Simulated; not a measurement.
**Rb2TcF6 (started from the K2PtCl6 type) (Fm-3m): Hubbard U and Hund's J by constrained RPA**

Wanted: the parameters of a Hubbard-Kanamori model for Rb2TcF6 (started from the K2PtCl6 type) (Fm-3m).

Method: non-magnetic PBEsol, then constrained RPA, plane waves, PAW.

The structure was built from a prototype and need not be the compound's stable phase.

### 1. Set-up

It takes space group Fm-3m (No. 225, cubic). The conventional cell has a = 8.593 Å, b = 8.593 Å, c = 8.593 Å, α = 90.00°, β = 90.00°, γ = 90.00°. Nearest to Rb lie 12 F at 3.05 Å. Nearest to Tc lie 6 F at 1.93 Å. F has 1 Tc at 1.93 Å and 4 Rb at 3.05 Å nearest. Farther neighbours and most contacts between anions are not listed.

As a file:

```cif
data_structure
_symmetry_space_group_name_H-M 'P 1'
_symmetry_Int_Tables_number 1
_cell_length_a 6.0762
_cell_length_b 6.0762
_cell_length_c 6.0762
_cell_angle_alpha 60.000
_cell_angle_beta 60.000
_cell_angle_gamma 60.000
_cell_volume 158.63
loop_
_atom_site_label
_atom_site_type_symbol
_atom_site_fract_x
_atom_site_fract_y
_atom_site_fract_z
_atom_site_occupancy
Rb1 Rb 0.25000 0.25000 0.25000 1
Rb2 Rb 0.75000 0.75000 0.75000 1
Tc3 Tc 0.00000 0.00000 0.00000 1
F4 F 0.22510 0.22510 0.77490 1
F5 F 0.77490 0.77490 0.22510 1
F6 F 0.22510 0.77490 0.22510 1
F7 F 0.77490 0.22510 0.77490 1
F8 F 0.77490 0.22510 0.22510 1
F9 F 0.22510 0.77490 0.77490 1
```

The structure was relaxed with PBEsol. The structure type comes from a generator and need not be one that this composition takes. The structure was generated from a model, not taken from a measurement. The runs that relaxed it are not among those shown. The program's search for lower electronic states was switched off, so nothing shows that the state found is the lowest. The default PAW set here is soft_2. Its files were made with PBE.

### 2. PBEsol bands and orbital weights

This step: DFT, PBEsol, plane waves, PAW.

File input.yaml:

```yaml
crystal:
  lattice:
    - [4.29651174, 0.0, 4.29651174]
    - [4.29651174, 4.29651174, 0.0]
    - [0.0, 4.29651174, 4.29651174]
  atoms:
    - { symbol: Rb, position: [0.25, 0.25, 0.25] }
    - { symbol: Rb, position: [0.75, 0.75, 0.75] }
    - { symbol: Tc, position: [0.0, 0.0, 0.0] }
    - { symbol: F, position: [0.2250986423, 0.2250986423, 0.7749013577] }
    - { symbol: F, position: [0.7749013577, 0.7749013577, 0.2250986423] }
    - { symbol: F, position: [0.2250986423, 0.7749013577, 0.2250986423] }
    - { symbol: F, position: [0.7749013577, 0.2250986423, 0.7749013577] }
    - { symbol: F, position: [0.7749013577, 0.2250986423, 0.2250986423] }
    - { symbol: F, position: [0.2250986423, 0.7749013577, 0.7749013577] }
kpoints:
  mp_grid: { grid: [8, 8, 8] }
  band_path:
    path:
      - [[0.0, 0.0, 0.0], [0.5, 0.0, 0.5], [0.625, 0.25, 0.625]]
      - [[0.375, 0.375, 0.75], [0.0, 0.0, 0.0], [0.5, 0.5, 0.5], [0.5, 0.25, 0.75], [0.5, 0.0, 0.5]]
    npoints: 10
hamiltonian:
  xc: pbesol
scf:
  occupations: { method: gaussian, width: 0.08 }
  n_extra_bands: 19
  max_iter: 150
  lower_state_search: "off"
output:
  eigenvalues: true
  forces: true
  stress: true
  fatbands: true
  write_density: true
  write_potential: true
  elf: true
  volumetric_format: npy
```

Launch:

```console
$ dft run input.yaml --threads 4 --pin off --max-ram 14745MiB --backend cpu --events-out ev --progress --plain --runs-dir out
```

Numbers of over 12 decimals in the logs are rounded to 6 here.

What it wrote:

```text
scf.n_extra_bands = 19 over 38 filled bands (N_el = 75.0): the run solves 57 bands
Engine: dft, aarch64-unknown-linux-gnu
Pseudopotentials: kind: paw
Pseudopotential: Rb, paw, valence charge 9, recommended cutoff 420 eV (normal), Rb.paw
Pseudopotential: Tc, paw, valence charge 15, recommended cutoff 500 eV (normal), Tc.paw
Pseudopotential: F, paw, valence charge 7, recommended cutoff 420 eV (normal), F.paw
Functional definition: PBEsol
  exchange = pbesol_x
  correlation = pbesol_c
Crystal: 9 atoms, lattice volume = 158.627 Å³
Basis set: ecut = 500 eV, 4015 PW (Γ), exchange–correlation on 90×90×90 points (8 copies of the dense FFT grid, shifted against one another)
Bands: 57, of which v1, the nominal top of the filled ones, is band 38 counted from 1 (37 counted from 0)
Symmetry: 48 space group operations
Space group: Fm-3m (ITA 225), of the structure as read, at distance tolerance 5.4e-5 Å
k-points: 29 of 512
Non-local potential: Rb, projectors of the file, l = 0: 3, l = 1: 2, l = 2: 2
Non-local potential: Tc, projectors of the file, l = 0: 3, l = 1: 3, l = 2: 2, l = 3: 2
Non-local potential: F, projectors of the file, l = 0: 2, l = 1: 2, l = 2: 1
PAW form: soft (Blöchl's): semilocal exchange-correlation on the pseudo side does not see the compensation charge
PAW frozen core: Rb, regenerated for the run's functional, and the local potential with it (the file was generated under x = pbe(κ = 0.804, μ = 0.219515), c = pbe(β = 0.066725))
PAW frozen core: Tc, regenerated for the run's functional, and the local potential with it (the file was generated under x = pbe(κ = 0.804, μ = 0.219515), c = pbe(β = 0.066725))
PAW frozen core: F, regenerated for the run's functional, and the local potential with it (the file was generated under x = pbe(κ = 0.804, μ = 0.219515), c = pbe(β = 0.066725))
PAW one-centre angular grid: Rb, 110 points (default); XC on 64 Gauss nodes
PAW one-centre angular grid: Tc, 590 points (default); XC on 64 Gauss nodes
PAW one-centre angular grid: F, 110 points (default); XC on 64 Gauss nodes
Initial density: superposition of atomic densities (chi_scale 0.1, normalization cell, long waves kept (reshape's long-wave potential 0.01 eV rms))
Initial wavefunctions: pseudopotential atomic-orbital guess
Functional: x = pbesol(κ = 0.804, μ = 0.123457), c = pbesol(β = 0.046)
SCF iter   1: F=—  HF=-16590.733018 eV  |F-HF|=—  |Δ(HF+E_count)|=         —  Δρ=1.81e-1  dr2=5.82e1  ethr=3.10e-3  ⟨swp⟩=6.1  Hψ=7224  notcnv=0  defer=179
preconditioner: auto → LDOS  [metal: Δε(μ)=0.003 eV  Ē_g=15.343 eV  σ=0.080 eV  W_gap=0.02  n_scr=26 (ndim 8)  ℏωp=23.4 eV  f_vac=0.055  D(μ)=18.44/eV (n_scr^D=258)  β→1.0]
SCF iter   2: F=—  HF=-16582.994686 eV  |F-HF|=—  |Δ(HF+E_count)|=    7.74e0  Δρ=1.06e-1  dr2=2.21e1  ethr=3.10e-3  ⟨swp⟩=3.8  Hψ=3377  notcnv=0  defer=318
SCF iter   3: F=—  HF=-16582.655869 eV  |F-HF|=—  |Δ(HF+E_count)|=   3.39e-1  Δρ=9.82e-2  dr2=2.13e1  ethr=3.10e-3  ⟨swp⟩=3.6  Hψ=3172  notcnv=0  defer=316
SCF iter   4: F=—  HF=-16581.478917 eV  |F-HF|=—  |Δ(HF+E_count)|=    1.18e0  Δρ=6.80e-2  dr2=1.22e1  ethr=3.10e-3  ⟨swp⟩=2.8  Hψ=2121  notcnv=0  defer=316
SCF iter   5: F=—  HF=-16579.932150 eV  |F-HF|=—  |Δ(HF+E_count)|=    1.55e0  Δρ=3.58e-2  dr2=3.43e0  ethr=3.10e-3  ⟨swp⟩=2.1  Hψ=2211  notcnv=0  defer=316
SCF iter   6: F=—  HF=-16579.352106 eV  |F-HF|=—  |Δ(HF+E_count)|=   5.80e-1  Δρ=1.13e-2  dr2=4.24e-1  ethr=3.10e-3  ⟨swp⟩=2.2  Hψ=2207  notcnv=0  defer=316
SCF iter   7: F=—  HF=-16579.269320 eV  |F-HF|=—  |Δ(HF+E_count)|=   8.28e-2  Δρ=1.46e-3  dr2=3.15e-3  ethr=5.65e-4  ⟨swp⟩=3.7  Hψ=3252  notcnv=0  defer=316
SCF iter   8: F=—  HF=-16579.270651 eV  |F-HF|=—  |Δ(HF+E_count)|=   1.33e-3  Δρ=3.42e-4  dr2=1.27e-4  ethr=4.20e-6  ⟨swp⟩=2.0  Hψ=2191  notcnv=0  defer=316
SCF iter   9: F=—  HF=-16579.270714 eV  |F-HF|=—  |Δ(HF+E_count)|=   6.36e-5  Δρ=8.97e-5  dr2=8.66e-6  ethr=1.69e-7  ⟨swp⟩=2.7  Hψ=2602  notcnv=0  defer=316
SCF iter  10: F=—  HF=-16579.270533 eV  |F-HF|=—  |Δ(HF+E_count)|=   1.82e-4  Δρ=1.80e-5  dr2=3.95e-7  ethr=1.16e-8  ⟨swp⟩=2.0  Hψ=2180  notcnv=0  defer=316
SCF iter  11: F=-16579.270533 eV  HF=-16579.270533 eV  |F-HF|=3.98e-9  |Δ(HF+E_count)|=   1.23e-7  Δρ=2.75e-6  dr2=8.67e-9  ethr=1.33e-10  ⟨swp⟩=17.5  Hψ=14641  notcnv=0
SCF 1 converged in 11 iterations: F = -16579.270533 eV  dr2 = 8.67e-9
  greatest PAW one-centre occupation: 0.990 electrons in one spin orbital (limit 2), on the Tc atom at site 2 (counted from 0), in its partial waves of l = 0
NSCF: frozen V_eff on 62 k-points
SCF converged after 11 iterations
Free energy (F): -16579.270533 eV
Harris-Foulkes:  -16579.270533 eV  (|F-HF|=3.98e-9)
Internal energy: -16579.160622 eV  (E = F + TS)
E sigma→0 (E₀):  -16579.215578 eV
Entropy (-TS):   -0.109911 eV (-12.212 meV/atom)
Fermi energy:    5.288947 eV
--- Per-component energies (eV) ---
  E_band       = -690.251325
  E_kinetic    = 2237.371588
  E_local      = -7829.460012  (includes V_loc(G=0)·N_el)
  E_nonlocal   = 1083.597805
  E_hartree    = 2789.837527
  E_xc         = -964.154083
  E_vxc        = -1169.536638  (∫ρ·V_xc dr)
  E_paw        = -9519.279842  (= ΣΔE_a)
  E_vpaw       = -591.907272  (= ΣTr[D̂ρ^β])
  E_aug_tail   = 0.005907  (compensation charges beyond the density's cutoff)
  E_ewald      = -4377.808354
  E_core_change = 0.728842  (= ΣΔE_core)
  E_smearing   = -0.109911  (= −TS)
  E_closure    = -0.000000  (closes the sum)
  Σ components = -16579.270533   (vs F -16579.270533, Δ=0.00e0)
--- Forces (eV/Å), atoms counted from 1 ---
  atom   1  Rb    -0.00000000    -0.00000000    -0.00000000
  atom   2  Rb     0.00000000    -0.00000000     0.00000000
  atom   3  Tc     0.00000000    -0.00000000    -0.00000000
  atom   4  F     -0.00061122     0.00000000     0.00000000
  atom   5  F      0.00061122     0.00000000     0.00000000
  atom   6  F      0.00000000    -0.00000000    -0.00061122
  atom   7  F      0.00000000    -0.00000000     0.00061122
  atom   8  F      0.00000000    -0.00061122     0.00000000
  atom   9  F      0.00000000     0.00061122     0.00000000
  max |Σ_I F_I| component: 1.24e-17 eV/Å
--- Stress (GPa, compression-positive) ---
        0.065629      -0.000000       0.000000
       -0.000000       0.065629       0.000000
        0.000000       0.000000       0.065629
  P = ⅓ Tr σ = 0.0656 GPa (0.656 kbar)
--- Band table (eV; the first three rows and the last of 29) ---
  k-point 0: bands = [... 34 lower, 1.0882, 1.0882, 5.2340, 5.2340, 5.2340, 8.7011, 8.8342, 8.8342, ... 15 higher]
  k-point 1: bands = [... 34 lower, 1.0701, 1.0761, 5.2391, 5.2439, 5.2439, 8.8185, 8.8185, 8.8785, ... 15 higher]
  k-point 2: bands = [... 34 lower, 1.0242, 1.0448, 5.2504, 5.2666, 5.2666, 8.7823, 8.7823, 9.3673, ... 15 higher]
  k-point 28: bands = [... 34 lower, 0.9774, 0.9774, 5.2789, 5.2789, 5.3662, 8.4805, 8.7919, 11.4924, ... 15 higher]
```

Run time: 12 s. Hardware: 4 threads of Arm Neoverse V2, shared host; peak memory 0.81 GiB.

Numbers from this step:

| Item | Value |
| --- | --- |
| pressure | 0.06563 GPa |

The electronic bands at the labelled points (eV, zero at the Fermi level):

```csv
point,band 34,band 35,band 36,band 37,band 38,band 39,band 40,band 41
Γ,-4.20,-4.20,-4.20,-0.05,-0.05,-0.05,3.41,3.55
halfway,-4.31,-4.31,-4.21,-0.07,0.01,0.01,3.32,3.57
X,-4.44,-4.44,-4.21,-0.09,0.08,0.08,3.07,3.59
halfway,-4.43,-4.43,-4.23,-0.08,0.07,0.07,3.10,3.57
U,-4.40,-4.39,-4.26,-0.05,0.05,0.06,3.18,3.52
jump to K,-4.40,-4.39,-4.26,-0.05,0.05,0.06,3.18,3.52
halfway,-4.30,-4.28,-4.26,-0.03,-0.01,-0.01,3.45,3.47
Γ,-4.20,-4.20,-4.20,-0.05,-0.05,-0.05,3.41,3.55
halfway,-4.26,-4.26,-4.24,-0.04,-0.02,-0.02,3.49,3.49
L,-4.34,-4.34,-4.30,-0.02,0.01,0.01,3.45,3.45
halfway,-4.38,-4.32,-4.31,-0.01,0.00,0.04,3.31,3.47
W,-4.44,-4.31,-4.31,-0.01,-0.01,0.08,3.19,3.50
halfway,-4.44,-4.40,-4.24,-0.07,0.05,0.08,3.12,3.56
X,-4.44,-4.44,-4.21,-0.09,0.08,0.08,3.07,3.59
```

Of the projections kept (Tc 4d, F 2p), the largest for each band there; the rest of the weight can lie on other orbitals:

```csv
point,band 34,band 35,band 36,band 37,band 38,band 39,band 40,band 41
Γ,F 2p 1.00,F 2p 1.00,F 2p 1.00,Tc 4d 0.74,Tc 4d 0.74,Tc 4d 0.74,-,Tc 4d 0.65
X,F 2p 0.99,F 2p 0.99,F 2p 1.00,Tc 4d 0.75,Tc 4d 0.74,Tc 4d 0.74,Tc 4d 0.65,Tc 4d 0.65
U,F 2p 0.99,F 2p 0.99,F 2p 1.00,Tc 4d 0.75,Tc 4d 0.74,Tc 4d 0.74,Tc 4d 0.65,Tc 4d 0.66
K,F 2p 0.99,F 2p 0.99,F 2p 1.00,Tc 4d 0.75,Tc 4d 0.74,Tc 4d 0.74,Tc 4d 0.65,Tc 4d 0.66
Γ,F 2p 1.00,F 2p 1.00,F 2p 1.00,Tc 4d 0.74,Tc 4d 0.74,Tc 4d 0.74,-,Tc 4d 0.65
L,F 2p 0.99,F 2p 0.99,F 2p 1.00,Tc 4d 0.75,Tc 4d 0.74,Tc 4d 0.74,Tc 4d 0.66,Tc 4d 0.66
```

ELF in the ac plane of the conventional cell at fractional y = 0.000, with atoms of Tc and F within 0.2 Å of it. It is the smooth field of the valence electrons, not physical close to the nuclei.

Ten even steps from '_' (0.00) to '@' (0.80), each cell a mean:
```
**%%==++@@%%@@@@++..__________--##@@%%%%%%--####
****----%%@@@@##--____________..++@@@@@@++::++##
----....--****--______....______::++**++::..::--
%%##==..__....______--++++==::____......__::++%%
##@@##::__________--##@@@@%%++..________..++@@%%
##@@%%--________..**@@@@@@@@%%--________..**@@%%
@@@@##::________..**@@%%##@@%%--________..++@@@@
%%##--____________--%%@@%%@@**..__________::++##
--::______::--::....--++**==::__..----..____..--
________--##%%##==..--====--::::**%%%%++::______
______::##@@@@@@##--**%%##%%--==@@@@@@%%==______
______--%%@@####%%--****==##==**%%##@@@@++..____
______--##@@%%%%%%--####**%%==++@@%%@@@@++..____
______..++@@@@@@++::++##****----%%@@@@##--______
..______::++**++::..::------....--****--______..
++==::____......__::++%%%%##==..__....______--++
@@%%++..________..++@@%%##@@##::__________--##@@
@@@@%%--________..**@@%%##@@%%--________..**@@@@
##@@%%--________..++@@@@@@@@##::________..**@@%%
%%@@**..__________::++##%%##--____________--%%@@
**==::__..----..____..----::______::--::....--++
==--::::**%%%%++::______________--##%%##==..--==
##%%--==@@@@@@%%==____________::##@@@@@@##--**%%
==##==**%%##@@@@++..__________--%%@@####%%--****
```
Columns run along a (8.6 Å), rows up along c (8.6 Å), edges of the conventional cell, whose origin can differ from the input's. Atoms in or near the plane, at fractional coordinates: Tc at (0.00, 0.00), Tc at (0.50, 0.50), F at (0.23, 0.00), F at (0.73, 0.50), F at (0.27, 0.50), F at (0.77, 0.00), F at (0.00, 0.23), F at (0.50, 0.73), F at (0.00, 0.77), F at (0.50, 0.27).

Valence density in the ac plane of the conventional cell at fractional y = 0.000, with atoms of Tc and F within 0.2 Å of it. It is the smooth field of the valence electrons, not physical close to the nuclei.

Values in e/Å³, 13 rows by 16 columns, each cell a mean:
```
 5  2  1  5  3  0  0  0  0  0  0  1  6  2  1  5
 1  0  0  0  0  0  0  0  0  0  0  0  0  0  0  1
 8  1  0  0  0  0  0  1  2  0  0  0  0  0  0  5
 4  1  0  0  0  0  1  6  9  1  0  0  0  0  0  3
 0  0  0  0  0  0  0  1  2  0  0  0  0  0  0  0
 0  0  0  1  3  1  1  3  4  1  1  3  2  0  0  0
 0  0  0  3 10  4  1  6  7  3  2  9  5  0  0  0
 0  0  0  0  1  1  0  2  2  1  0  1  1  0  0  0
 0  0  0  0  0  0  0  2  3  1  0  0  0  0  0  0
 7  1  0  0  0  0  1  6  8  1  0  0  0  0  0  5
 6  1  0  0  0  0  0  1  1  0  0  0  0  0  0  4
 1  0  0  1  0  0  0  0  0  0  0  0  1  0  0  1
 6  2  2  8  4  0  0  0  0  0  0  2  8  3  1  6
```
Columns run along a (8.6 Å), rows up along c (8.6 Å), edges of the conventional cell, whose origin can differ from the input's. Atoms in or near the plane, at fractional coordinates: Tc at (0.00, 0.00), Tc at (0.50, 0.50), F at (0.23, 0.00), F at (0.73, 0.50), F at (0.27, 0.50), F at (0.77, 0.00), F at (0.00, 0.23), F at (0.50, 0.73), F at (0.00, 0.77), F at (0.50, 0.27).

(Part 1 of 2 ends here.)

[Paths, hosts, dates, memory and timing lines, banners, echoed tables and standing remarks are left out of the program output.]

[Logs are printed without paths, hosts, clocks, repeated set-up lines and the standing remarks that a program may print on its own settings, such as how far it seeks lower states.]

[Runs of the session that timed out or met a known fault of the program may be left out.]

[Hosts, paths, dates, database ids (printed as entryN), source tags and the programs' standing remarks are cut or masked in the printed files.]
